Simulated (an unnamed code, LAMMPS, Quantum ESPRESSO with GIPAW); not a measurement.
# NMR parameters of a model of aluminosilicate glass, Si3Al4Sr2K4O16, part 2 of 2

LAMMPS, the unnamed code and Quantum ESPRESSO with GIPAW; PBE.

So far. Step 3 (Field gradients): The largest coupling is 75.3 MHz, on Sr8 (Sr[5]).

## 6. Sites, surroundings and shifts

A spectrum shows classes of sites and no single atoms, so each atom is labelled by its neighbours.

Reference lines, from the same functional and files: 29Si: δ = (307.4 − σ) / 1.249, zero at TMS, fitted to 10 measured sites in Al2Si2O5(OH)4, Al2SiO5, BaSiO3, Li2Si2O5, LiAlSi2O6, Mg3Si4O10(OH)2, SiO2, SrLi2SiO4 and Zn4Si2O7(OH)2·H2O, with a scatter of 1.5 ppm (standard error over the points kept); 27Al: δ = (560.1 − σ) / 0.902, zero at aqueous Al3+, fitted to 7 measured sites in Al2O3, Al2PO4(OH)3, Al2SiO5, AlOOH, AlPO4 and Na2Al2B2O7, with a scatter of 4.1 ppm (standard error over the points kept). Those crystals were relaxed in atoms and cell by the unnamed code on the PAW set used for this model (soft_2). The σ that goes into the lines is σ_iso plus the shape term of a spherical sample, 7.8 ppm here. The silicon line rests on four-coordinate oxides alone. Of the shifts, all of 27Al (fitted from 12.6 to 70.3 ppm) lie beyond the fitted range, where the error can exceed the scatter.

The shieldings hold no macroscopic shape term. Neighbours count within bond cut-offs, each next neighbour once, also across a shared edge; Qn counts bridges to any network cation, and angles are those at anions between two network cations; modifiers count anions within a fixed reach (Li 2.6, Na and Ca 3.0, Sr 3.2, Ba 3.4, K 3.45 Å to O), and bonds to H stay out of an anion's mean; (×n) marks like atoms. Qn is a tetrahedron with n bridging anions; a number in brackets is a coordination number. C_Q is for 27Al, 17O, 39K and 87Sr.

| atom | surroundings | further | mean bond (Å) | bridge angle (°) | σ_iso (ppm) | span (ppm) | δ_iso (ppm) | C_Q (MHz) | η_Q |
| --- | --- | --- | --- | --- | --- | --- | --- | --- | --- |
| Si1 | Q4 | next 2 Al, 2 Si | 1.649 | 130 | 404.4 | 43.8 | -83.9 | - | - |
| Si2 | Q3 | next 2 Al, 1 Si | 1.654 | 136 | 403.5 | 80.2 | -83.2 | - | - |
| Si3 | Q3 | next 2 Al, 1 Si | 1.649 | 139 | 404.9 | 136.7 | -84.3 | - | - |
| Al4 | Al[4] | next 1 Al, 2 Si | 1.801 | 124 | 484.7 | 51.1 | 75.0 | -6.65 | 0.72 |
| Al5 | Al[4] | next 2 Al, 2 Si | 1.766 | 133 | 484.3 | 54.3 | 75.4 | 7.10 | 0.64 |
| Al6 | Al[4] | next 3 Al | 1.794 | 124 | 470.1 | 89.0 | 91.1 | -11.04 | 0.82 |
| Al7 | Al[4] | next 2 Al, 2 Si | 1.781 | 128 | 479.9 | 36.9 | 80.3 | 5.90 | 0.31 |
| Sr8 | Sr[5] | - | 2.574 | - | 2886 | 336 | - | 75.3 | 0.91 |
| Sr9 | Sr[7] | - | 2.798 | - | 2970 | 159 | - | 69.2 | 0.48 |
| K10 | K[7] | - | 2.901 | - | 1128.7 | 129.6 | - | -8.45 | 0.48 |
| K11 | K[6] | - | 2.859 | - | 1142.8 | 109.7 | - | -5.57 | 0.88 |
| K12 | K[7] | - | 2.874 | - | 1145.1 | 103.9 | - | -7.21 | 0.80 |
| K13 | K[7] | - | 3.028 | - | 1183.0 | 30.2 | - | 3.48 | 0.98 |
| O14 | bridging Al-O-Si | near 3 K | 1.727 | 128 | 193.6 | - | - | -4.15 | 0.29 |
| O15 | bridging Si-O-Si | near 2 K, 1 Sr | 1.696 | 134 | 161.9 | - | - | -4.83 | 0.43 |
| O16 | bridging Al-O-Al | near 2 K, 1 Sr | 1.782 | 118 | 185.9 | - | - | -2.24 | 0.93 |
| O17 | bridging Al-O-Si | near 2 K, 1 Sr | 1.735 | 122 | 192.5 | - | - | -4.01 | 0.66 |
| O18 | non-bridging Si-O | near 2 K, 1 Sr | 1.616 | - | 107.5 | - | - | -2.90 | 0.08 |
| O19 | non-bridging Al-O | near 1 K, 2 Sr | 1.774 | - | 31.5 | - | - | -2.01 | 0.14 |
| O20 | non-bridging Al-O | near 2 K, 1 Sr | 1.722 | - | 52.9 | - | - | -1.50 | 0.21 |
| O21 | bridging Al-O-Al | near 2 K | 1.753 | 123 | 194.9 | - | - | -2.06 | 0.42 |
| O22 | bridging Al-O-Al | near 1 K, 2 Sr | 1.819 | 127 | 170.8 | - | - | -2.37 | 0.28 |
| O23 | bridging Al-O-Si | near 1 K, 1 Sr | 1.725 | 125 | 186.5 | - | - | -3.51 | 0.45 |
| O24 | bridging Si-O-Si | - | 1.669 | 139 | 192.0 | - | - | -5.62 | 0.33 |
| O25 | bridging Al-O-Al | near 1 K, 1 Sr | 1.766 | 127 | 161.3 | - | - | -1.75 | 0.85 |
| O26 | bridging Al-O-Si | near 1 K, 1 Sr | 1.743 | 127 | 181.2 | - | - | -3.68 | 0.44 |
| O27 | non-bridging Si-O | near 3 K | 1.578 | - | 138.5 | - | - | -2.60 | 0.36 |
| O28 | bridging Al-O-Si | near 2 K | 1.703 | 157 | 188.1 | - | - | -4.61 | 0.30 |
| O29 | bridging Al-O-Si | near 2 K | 1.723 | 139 | 185.4 | - | - | -4.28 | 0.20 |

Gathered by surroundings (P_Q = |C_Q| (1 + η²/3)^½):

| nucleus | surroundings | atoms | scale | mean (ppm) | range (ppm) | mean P_Q (MHz) |
| --- | --- | --- | --- | --- | --- | --- |
| 29Si | Q3 | 2 | δ_iso | -83.7 | -84.3 to -83.2 | - |
| 29Si | Q4 | 1 | δ_iso | -83.9 | - | - |
| 27Al | Al[4] | 4 | δ_iso | 80.5 | 75.0 to 91.1 | 8.24 |
| 17O | non-bridging Al-O | 2 | σ_iso | 42.2 | 31.5 to 52.9 | 1.76 |
| 17O | non-bridging Si-O | 2 | σ_iso | 123.0 | 107.5 to 138.5 | 2.78 |
| 17O | bridging Si-O-Si | 2 | σ_iso | 176.9 | 161.9 to 192.0 | 5.35 |
| 17O | bridging Al-O-Al | 4 | σ_iso | 178.2 | 161.3 to 194.9 | 2.25 |
| 17O | bridging Al-O-Si | 6 | σ_iso | 187.9 | 181.2 to 193.6 | 4.15 |
| 39K | K[6] | 1 | σ_iso | 1142.8 | - | 6.25 |
| 39K | K[7] | 3 | σ_iso | 1152.3 | 1128.7 to 1183.0 | 6.90 |
| 87Sr | Sr[5] | 1 | σ_iso | 2886 | - | 84.98 |
| 87Sr | Sr[7] | 1 | σ_iso | 2970 | - | 71.81 |

Simulated spectrum: 29Si MAS at 20 kHz, 7.05 T (59.7 MHz), lines broadened by 2 ppm; rigid lattice, with dipolar and J couplings left out.

δ (ppm), intensity and a bar:
```
    -75.1       0.00 
    -75.6       0.00 
    -76.1       0.00 
    -76.6       0.01 
    -77.1       0.01 
    -77.6       0.01 
    -78.1       0.01 
    -78.6       0.01 
    -79.1       0.01 
    -79.6       0.01 
    -80.1       0.02 
    -80.6       0.03 #
    -81.1       0.05 #
    -81.5       0.10 ###
    -82.0       0.22 #######
    -82.5       0.44 #############
    -83.0       0.72 ######################
    -83.5       0.95 ############################
    -83.8       1.00 ##############################
    -84.0       0.99 ##############################
    -84.5       0.81 ########################
    -85.0       0.51 ###############
    -85.5       0.25 ########
    -86.0       0.11 ###
    -86.5       0.05 #
    -87.0       0.03 #
    -87.5       0.02 
    -88.0       0.01 
    -88.4       0.01 
    -88.9       0.01 
    -89.4       0.01 
    -89.9       0.01 
    -90.4       0.01 
    -90.9       0.01 
    -91.4       0.00 
    -91.9       0.00 
    -92.3       0.00
```

Well-separated maxima, weaker and overlapping ones left out (ppm: height): -83.8: 1.00.

Simulated spectrum: 27Al fast MAS, 14.1 T (156.6 MHz), central transition to second order, lines broadened by 6 ppm; rigid lattice, with dipolar and J couplings and satellite transitions left out.

δ (ppm), intensity and a bar:
```
    118.0       0.00 
    114.1       0.00 
    110.2       0.00 
    106.3       0.00 
    102.3       0.00 
     98.4       0.01 
     94.5       0.01 
     90.6       0.04 #
     86.6       0.08 ##
     82.7       0.12 ####
     78.8       0.34 ##########
     74.9       0.71 #####################
     71.0       0.91 ###########################
     67.0       1.00 ##############################
     66.0       1.00 ##############################
     63.1       0.98 ##############################
     59.2       0.87 ##########################
     55.3       0.60 ##################
     51.3       0.44 #############
     47.4       0.31 #########
     43.5       0.15 #####
     39.6       0.08 ###
     35.6       0.06 ##
     31.7       0.06 ##
     27.8       0.05 #
     23.9       0.04 #
     19.9       0.04 #
     16.0       0.03 #
     12.1       0.02 #
      8.2       0.01 
      4.2       0.00 
      0.3       0.00 
     -3.6       0.00 
     -7.5       0.00 
    -11.5       0.00 
    -15.4       0.00 
    -19.0       0.00
```

Well-separated maxima, weaker and overlapping ones left out (ppm: height): 66.0: 1.00.

## 7. What came out

```yaml
non_bridging_anions_per_network_cation: 0.57
29si_in_q3: 2 atoms, mean δ_iso -83.7 ppm
29si_in_q4: 1 atom, mean δ_iso -83.9 ppm
27al_al_with_4_neighbours: 4 atoms, mean δ_iso 80.5 ppm, mean P_Q 8.24 MHz
17o_non_bridging_al_o: 2 atoms, mean σ_iso 42.2 ppm, mean P_Q 1.76 MHz
17o_non_bridging_si_o: 2 atoms, mean σ_iso 123.0 ppm, mean P_Q 2.78 MHz
17o_bridging_si_o_si: 2 atoms, mean σ_iso 176.9 ppm, mean P_Q 5.35 MHz
17o_bridging_al_o_al: 4 atoms, mean σ_iso 178.2 ppm, mean P_Q 2.25 MHz
17o_bridging_al_o_si: 6 atoms, mean σ_iso 187.9 ppm, mean P_Q 4.15 MHz
39k_k_with_6_neighbours: 1 atom, mean σ_iso 1142.8 ppm, mean P_Q 6.25 MHz
39k_k_with_7_neighbours: 3 atoms, mean σ_iso 1152.3 ppm, mean P_Q 6.90 MHz
87sr_sr_with_5_neighbours: 1 atom, mean σ_iso 2886 ppm, mean P_Q 84.98 MHz
87sr_sr_with_7_neighbours: 1 atom, mean σ_iso 2970 ppm, mean P_Q 71.81 MHz
```

**Reading.** The 29 atoms fall into 12 classes of surroundings; 29Si covers δ_iso -84.3 to -83.2 ppm over Q3 and Q4. The mean 29Si shift doesn't fall clearly at every step from Q3 to Q4 here (-0.2 ppm per bridge), as the usual order would have it; the classes hold few atoms. Non-bridging oxygens have smaller couplings than bridging ones (mean P_Q 2.3 against 3.7 MHz), as their bonds to the modifiers are more ionic. Al-O-Si bridges have a mean P_Q of 4.2 MHz and Si-O-Si bridges 5.3 MHz, the drop that parts them in ¹⁷O MQMAS. The cell grew by 12.0 % in volume. The shares of structural units belong to this one small cell, cooled at 20 K/ps, and are not those of a real glass; strain and the lack of motion tend to raise C_Q of tetrahedral and modifier sites. Non-bridging oxygen on aluminium is rare in real glasses unless modifiers are in large excess, and a fast quench makes more of it. In tests on four oxide crystals this set-up gave field gradients 4 to 9 % above those of a second PAW code at oxygen, and 6 % below at Al in corundum. Semilocal functionals place the empty d states of Sr too low, which deshields neighbouring O and F too much. The response used a single k-point, (¼, ¼, ¼). In tests on three oxide cells of about 25 atoms that left errors of 1 to 3.5 ppm on Si and Al, under 1 ppm on B, Li and H and 5 to 12 ppm on O (r.m.s., against a shifted 2×2×2 mesh); other nuclei were not tested. Spans missed by up to 10 ppm on Si and Al and by tens of ppm on O, so none are given for anions.

Wall times in the study that this comes from, which may hold more runs than are used here (K4Sr2Al4Si3O16, 29 atoms), on shared hosts:

| program | run | level | k-mesh | cutoff | hardware | wall time |
| --- | --- | --- | --- | --- | --- | --- |
| LAMMPS | dynamics of 115403 steps in all | – | – | – | 1 thread of Intel Xeon at 2.30GHz | – |
| unnamed code | cell relaxation | PBE | 2×2×2 | 420 eV | 4 threads of Arm Neoverse V2 | 1.7 min |
| unnamed code | SCF and fields at the nuclei | PBE | 2×2×2 | 420 eV | 2 threads of Intel Xeon at 2.30GHz | 16 s |
| Quantum ESPRESSO's pw.x | SCF | PBE | 1×1×1 | 50 Ry | 4 MPI ranks of Arm Neoverse V2 | – |
| Quantum ESPRESSO's gipaw.x | NMR shieldings | PBE | 1×1×1 | 50 Ry | 4 MPI ranks of Arm Neoverse V2 | – |

Each time is that of one step. Some steps read the files of earlier runs, which need not all be listed here.

[Logs are printed without paths, hosts, clocks, repeated set-up lines and the standing remarks that a program may print on its own settings, such as how far it seeks lower states.]

[Hosts, paths, dates, database ids (printed as entryN), source tags and the programs' standing remarks are cut or masked in the printed files.]

[Where a shifted k mesh is named, it is that of the shielding runs; field gradients and relaxations by the unnamed code can have run on the unshifted mesh.]

[This study's Quantum ESPRESSO runs used a patched development version (8.0dev).]
